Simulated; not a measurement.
# P (puckered monolayer): band gap by G0W0 on PBEsol, part 2 of 2

Aim: the quasiparticle gap of P (puckered monolayer), starting from PBEsol.

PBEsol, then G0W0 on it, plane waves, PAW. Known limits of the many-body steps: not at the basis limit; coarse mesh for a sheet.

So far. Step 2 (Bands along the symmetry lines): The gap is indirect, with the least direct gap 0.007 eV higher.

## (3) G0W0 on the 6×8×1 mesh

G0W0 replaces the xc potential by the self-energy, built once from these orbitals. Only a window of levels is corrected, while the sums run over the empty bands that the input names.

This step: G0W0 on PBEsol, plane waves, PAW.

input.yaml reads:

```yaml
crystal:
  lattice:
    - [4.44437393, 0.0, 0.0]
    - [0.0, 3.2826980345, 0.0]
    - [0.0, 0.0, 27.4]
  atoms:
    - { symbol: P, position: [0.0828742293, 0.0, 0.538556083] }
    - { symbol: P, position: [0.4171257707, 0.5, 0.538556083] }
    - { symbol: P, position: [0.5828742293, 0.5, 0.461443917] }
    - { symbol: P, position: [0.9171257707, 0.0, 0.461443917] }
  periodic: [true, true, false]
kpoints:
  mp_grid: { grid: [6, 8, 1] }
hamiltonian:
  xc: pbesol
scf:
  occupations: { method: fixed }
  convergence: { dr2_threshold: 1.0e-10 }
gw:
  n_empty_bands: 1047
  ecut_chi: 110.0
  qp_bands: [v2, c2]
  qp_kpoints: band_edges
  screening: { model: contour_deformation }
```

Started as:

```console
$ dft run input.yaml --threads 2 --pin off --max-ram 92160MiB --backend cuda --events-out ev --progress --plain --runs-dir out --devices 1 --max-vram 13GiB  # rebuilt from the run's record
```

Numbers of over 12 decimals in the logs are rounded to 6 here.

The program printed:

```text
GPUs: using 1 of 1 available (devices: 1).
[...]
GPU FFT provider: cuFFT
GPU libraries: cuBLAS 13.8.2, cuFFT 12.4.0, cuSOLVER 12.3.4
Crystal: 4 atoms, lattice volume = 399.753 Å³
Basis set: ecut = 420 eV, 7855 PW (Γ)
Bands: 14, of which v1, the nominal top of the filled ones, is band 10 counted from 1 (9 counted from 0)
Symmetry: 8 space group operations
[...]
k-points: 20 of 48
[...]
GPU buffer pool allocated for 138240 grid points (all kernels)
[...]
SCF iter   1: F=—  HF=-2959.927250 eV  |F-HF|=—  |Δ(HF+E_count)|=         —  Δρ=1.53e-3  dr2=1.08e-2  ethr=1.77e-3  ⟨swp⟩=7.4  Hψ=2114  notcnv=0  defer=38
[...]
SCF iter   8: F=-2959.926086 eV  HF=-2959.926086 eV  |F-HF|=4.55e-13  |Δ(HF+E_count)|=  1.95e-10  Δρ=2.14e-8  dr2=2.35e-12  ethr=1.00e-12  ⟨swp⟩=10.2  Hψ=1783  notcnv=0
SCF 1 converged in 8 iterations: F = -2959.926086 eV  dr2 = 2.35e-12
[...]
NSCF: frozen V_eff on 20 k-points, pencils in batches of 32, up to order 56
the band table was solved once the SCF had ended and its energy, with any forces and stress, was formed, with the checks that follow a solve (2591 applications of the Hamiltonian). They found nothing against the state; the energy, forces and stress were not computed again (output.eigenvalues in the input reference)
[...]
NSCF: frozen V_eff on 20 k-points
G₀W₀ screening: q 1/20
[... further progress lines ...]
SCF converged after 8 iterations
Free energy (F): -2959.926086 eV
[...]
Internal energy: -2959.926086 eV  (E = F + TS)
E sigma→0 (E₀):  -2959.926086 eV
Fermi energy:    -4.952978 eV
[...]
--- Band table (eV; the first three rows and the last of 20) ---
  k-point 0: bands = [... 6 lower, -8.4232, -6.8571, -6.7011, -4.9530, -4.2427, -3.4642, -2.2586, -1.5095]
  k-point 1: bands = [... 6 lower, -9.3346, -7.5663, -6.7634, -4.9937, -4.0609, -2.4824, -2.0223, -1.0072]
  k-point 2: bands = [... 6 lower, -9.0860, -7.9532, -6.6603, -5.4050, -3.7961, -3.5291, -1.7527, -1.3626]
  k-point 19: bands = [... 6 lower, -9.8505, -9.8505, -6.2394, -6.2394, -2.5982, -2.5982, -0.7760, -0.7760]
--- G₀W₀: contour deformation, 7 samples at zero and on the imaginary axis and 1 off it, 48 q-points, 1047 empty bands' worth ---
  eigenvalues of the whole cell's RPA ε∞ on this k-mesh (on a slab, of 1 + 4πα/V) = 1.1586, 3.2490, 6.6722; static W/v taken at q = 0 is 0.436752
  bands read: the sum over 1057 bands ends inside a degenerate multiplet in 8 slots, whose members it reads at an even weight; the widest, k=4: bands 1057 to 1058 (counted from 1) at 1/2 each
  gw.qp_kpoints: band_edges: 11 of 20 stored k-points solved, in 1 pass; an edge of the gap read off the rows below is read off those points alone
    valence top: of the k-points left out ik 11 came nearest to being solved in a further pass, in band 10 (counted from 1, as in the quasiparticle table): it holds the edge there only if its correction is more favourable than any solved in that band by at least 0.633 eV; those differ by 0.080 eV
    conduction bottom: of the k-points left out ik 8 came nearest to being solved in a further pass, in band 11 (counted from 1, as in the quasiparticle table): it holds the edge there only if its correction is more favourable than any solved in that band by at least 0.661 eV; those differ by 0.194 eV
    ik  band        ε_KS         Σx   Σc(E_QP)       V_xc       Z   E_QP_lin       E_QP  E_QP is
     0     9     -6.7011   -16.9232     1.3861   -15.0492  0.6816    -7.2293    -7.1890  root
     0    10     -4.9530   -14.9807     0.8076   -13.6798  0.6816    -5.4897    -5.4462  root
     0    11     -4.2427    -7.7764    -3.2912   -11.3790  0.6957    -3.9194    -3.9313  root
     0    12     -3.4642    -8.0159    -4.0934   -12.5302  0.6945    -3.0170    -3.0433  root
     1     9     -6.7634   -14.7911     1.8180   -12.4284  0.6544    -7.3711    -7.3081  root
     1    10     -4.9937   -15.4297     0.9274   -13.9978  0.6794    -5.5453    -5.4983  root
     1    11     -4.0609    -7.7268    -3.3901   -11.4381  0.6947    -3.7272    -3.7397  root
     1    12     -2.4824    -8.6962    -4.3771   -13.4982  0.6716    -2.0294    -2.0575  root
     2     9     -6.6603   -15.2349     1.7686   -12.9170  0.6611    -7.2718    -7.2095  root
     2    10     -5.4050   -15.5898     1.1119   -13.9686  0.6751    -5.9597    -5.9144  root
     2    11     -3.7961    -8.1977    -3.7986   -12.3836  0.6937    -3.3880    -3.4089  root
     2    12     -3.5291    -7.6432    -3.6726   -11.6613  0.6901    -3.1680    -3.1836  root
     3     9     -6.9982   -15.3171     1.7308   -13.0748  0.6534    -7.5591    -7.5096  root
     3    10     -6.2269   -15.4267     1.4250   -13.4969  0.6640    -6.7776    -6.7318  root
     3    11     -3.9693    -7.9422    -3.5074   -11.7780  0.6972    -3.6273    -3.6408  root
     3    12     -3.2862    -7.2364    -4.0420   -11.6688  0.6938    -2.8736    -2.8958  root
     4     9     -7.0085   -15.1961     1.7252   -12.9798  0.6472    -7.5443    -7.4996  root
     4    10     -7.0085   -15.1961     1.7252   -12.9798  0.6472    -7.5443    -7.4996  root
     4    11     -3.7550    -7.9937    -3.8839   -12.2644  0.6931    -3.3474    -3.3683  root
     4    12     -3.7550    -7.9937    -3.8839   -12.2644  0.6931    -3.3474    -3.3683  root
     5     9     -6.1149   -15.2749     1.4447   -13.3010  0.6672    -6.6998    -6.6441  root
     5    10     -5.8429   -14.6627     1.0524   -13.1423  0.6685    -6.3485    -6.3109  root
     5    11     -3.4723    -7.8409    -3.3459   -11.4447  0.6879    -3.2067    -3.2146  root
     5    12     -3.3427    -7.7872    -4.1913   -12.4147  0.6950    -2.8770    -2.9065  root
     9     9     -6.5099   -15.5109     1.6639   -13.3124  0.6607    -7.0997    -7.0445  root
     9    10     -6.5099   -15.5109     1.6639   -13.3124  0.6607    -7.0997    -7.0445  root
     9    11     -3.7846    -7.6414    -3.8272   -11.8468  0.6964    -3.3866    -3.4063  root
     9    12     -3.7846    -7.6414    -3.8272   -11.8468  0.6964    -3.3866    -3.4063  root
    10     9     -6.9916   -15.2942     1.8964   -12.9198  0.6330    -7.5155    -7.4696  root
    10    10     -5.2359   -15.7873     1.0532   -14.2186  0.6823    -5.7983    -5.7514  root
    10    11     -3.0636    -8.0399    -4.0957   -12.5426  0.6895    -2.6319    -2.6566  root
    10    12     -3.0520    -9.4113    -4.2273   -14.1107  0.6899    -2.5430    -2.5798  root
    13     9     -6.8759   -15.0894     1.8651   -12.6931  0.6506    -7.4633    -7.4070  root
    13    10     -6.0573   -15.4910     1.5236   -13.4287  0.6668    -6.6520    -6.5959  root
    13    11     -3.1756    -7.9290    -3.9641   -12.2731  0.6890    -2.7746    -2.7955  root
    13    12     -2.3770    -7.4227    -4.1893   -11.9959  0.6781    -1.9701    -1.9931  root
    16     9     -5.8730   -15.9294     1.2933   -14.1274  0.6757    -6.4284    -6.3817  root
    16    10     -5.8730   -15.9294     1.2933   -14.1274  0.6757    -6.4284    -6.3817  root
    16    11     -2.2331    -8.7450    -4.4672   -13.6637  0.6731    -1.7494    -1.7816  root
    16    12     -2.2331    -8.7450    -4.4672   -13.6637  0.6731    -1.7494    -1.7816  root
    19     9     -6.2394   -15.4447     1.6619   -13.2344  0.6629    -6.8480    -6.7878  root
    19    10     -6.2394   -15.4447     1.6619   -13.2344  0.6629    -6.8480    -6.7878  root
    19    11     -2.5982    -7.4271    -4.0877   -11.9005  0.6845    -2.1905    -2.2124  root
    19    12     -2.5982    -7.4271    -4.0877   -11.9005  0.6845    -2.1905    -2.2124  root
```

The job ended after 99 s (1 × NVIDIA H100 80GB HBM3 (shared by 6 runs) with 2 threads of AMD EPYC 7R13 (Zen 3), shared host; peak memory 7 GiB).

Numbers from this step:

* bands summed: 1057
* plane waves in the screening matrix: 1045
* q-points in the mesh: 48
* G0W0 gap on the mesh: 1.515 eV
* k of the valence top: 0, 0, 0
* k of the conduction bottom: 0, 0, 0
* starting gap on the mesh: 0.7103 eV
* Z at the valence top: 0.6816
* Z at the conduction bottom: 0.6957
* least direct G0W0 gap on the computed points: 1.515 eV

The gap on the mesh goes from 0.71 eV to 1.51 eV, a correction of +0.80 eV. Between the two edge states, bare exchange in place of the xc potential would open the gap by 4.90 eV, and correlation takes back 4.10 eV.

Limits: finite bands, cutoff and mesh; coarse mesh for a sheet. v1 is the top filled band, c1 the lowest empty one. Levels before and after the correction, in eV, zero at the valence-band top of each column:

|  | conduction bottom | valence top |
| --- | --- | --- |
| Kohn-Sham | 0.71 | 0.00 |
| G0W0 | 1.51 | 0.00 |

```
           level  occupation  energy (eV)
Kohn-Sham   Γ v2           2       -1.748
Kohn-Sham   Γ v1           2        0.000
Kohn-Sham   Γ c1           0        0.710
Kohn-Sham   Γ c2           0        1.489
     G0W0   Γ v2           2       -1.743
     G0W0   Γ v1           2        0.000
     G0W0   Γ c1           0        1.515
     G0W0   Γ c2           0        2.403
```

The parts of the quasiparticle energy at the two band edges (eV; QP = start + Σx + Σc − Vxc):

```
 run               edge  start      Σx     Σc     Vxc     Z     QP
G0W0        valence top  -4.95  -14.98   0.81  -13.68  0.68  -5.45
G0W0  conduction bottom  -4.24   -7.78  -3.29  -11.38  0.70  -3.93
```

The mesh misses an edge: the PBEsol gap is 0.71 eV on it and 0.70 eV over path and its own mesh together. Taking the shift of +0.80 eV as rigid gives 1.51 eV for the zone.

## (4) Summary of results

| Quantity | Value |
| --- | --- |
| PBEsol gap | 0.70 eV, indirect (only 7 meV under the direct gap) |
| G0W0 gap on the mesh | 1.51 eV, from k = Γ to k = Γ |
| G0W0 gap over the zone (rigid shift) | 1.51 eV |
| GW settings | 6×8×1 mesh, 1047 empty bands, screening to 110 eV |
| known limits | not at the basis limit; coarse mesh for a sheet |

**Reading.** G0W0 changes the gap by +0.80 eV, from 0.71 eV to 1.51 eV on the mesh: the valence edge shifts by −0.49 eV and the conduction edge by +0.31 eV on the run's own scale; in a sheet such absolute shifts are far from their band limit. Z is 0.68 and 0.70 at the edges. The GW step took 99 s, about 26 times the 3.8 s of the PBEsol step. Bands and cutoff are finite, so the gap is not at the basis limit. The miss can reach some tenths of an eV and take either sign; the mesh is an error of its own. Against experiment, by G0W0@PBEsol: the direct gap of 1.51 eV lies −0.24 eV from the measured 1.75 ± 0.04 eV (exciton, 263 K, on SiO2/Si, 2015); the gap of 1.51 eV lies +0.51 eV from the measured 1 eV (transport, quoted 2015); the gap of 1.51 eV lies −0.69 eV from the measured 2.2 eV (electronic, quoted 2018); the direct gap of 1.51 eV lies −0.16 eV from the measured 1.67 eV (exciton, 300 K, 2016); the direct gap of 1.51 eV lies −0.48 eV from the measured 1.991 ± 0.036 eV (exciton, on SiO2/Si, 2016). An exciton line or allowed optical edge lies below the quasiparticle gap by the binding energy; a forbidden edge can push the onset above it. The computed sheet is free-standing; a substrate or cover screens it further and lowers both gap and binding, while the exciton line moves little. The calculation has static nuclei and no excitons; a measured gap holds zero-point and thermal motion, which mostly lowers it. The mesh in the plane is coarse for a sheet; gap and any exciton binding can still move on denser ones.

[Paths, hosts, dates, memory and timing lines, banners, echoed tables and standing remarks are left out of the program output.]

[Logs are printed without paths, hosts, clocks, repeated set-up lines and the standing remarks that a program may print on its own settings, such as how far it seeks lower states.]

[Runs of the session that timed out or met a known fault of the program may be left out.]

[Cells called generated may have been cut or substituted from an entry of the Crystallography Open Database or the Materials Project.]

[Hosts, paths, dates, database ids (printed as entryN), source tags and the programs' standing remarks are cut or masked in the printed files.]
